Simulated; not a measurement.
```xyz
9
Lattice="3.156 0.000 0.000 -1.578 2.733 0.000 0.000 0.000 61.713" Properties=species:S:1:pos:R:3 subject="The 3-layer 2H-WS2 (2H stacking) between two gates" method="plane-wave DFT, PBE-D3(BJ), built-in PAW (set soft_1); PAW set soft_1 (and 3 further levels or steps)" program="unnamed code" settings_of_one_run="cutoff 420 eV, 30×30×1 k-mesh, Fermi-Dirac occupations, smearing width 0.02585 eV, 3 layers, stack 3-layer 2H-WS2 (2H stacking), gates two, opposite, displacement field 0, PAW set soft 1, distance from the layer to a gate 5 Å" cost="9 runs, 15 min in all on 4 threads of Intel Xeon 6975P-C (Granite Rapids), shared host (the runs of this entry)" notes="The program’s warnings: xc potential rough in thin density. Spin-orbit coupling is left out, which matters for the bands of elements this heavy." gap_with_uncharged_gates="1.14 eV" electrostatic_distance_between_the_gates="9.92 Å" geometric_distance_between_the_gates="25.3 Å" gap_at_3p62_v_nm="0.893 eV"
S     0.000    1.822   23.200
W     0.000    0.000   24.777
S     0.000    1.822   26.352
S     0.000    0.000   29.282
W     0.000    1.822   30.857
S     0.000    0.000   32.431
S     0.000    1.822   35.361
W     0.000    0.000   36.936
S     0.000    1.822   38.513
```

[Logs are printed without paths, hosts, clocks, repeated set-up lines and the standing remarks that a program may print on its own settings, such as how far it seeks lower states.]

[Hosts, paths, dates, database ids (printed as entryN), source tags and the programs' standing remarks are cut or masked in the printed files.]

[Maps of the electrostatic potential energy from the program leave out the sawtooth potential of an applied field or a dipole correction, so their vacuum need not be flat; planar profiles and work functions include it.]
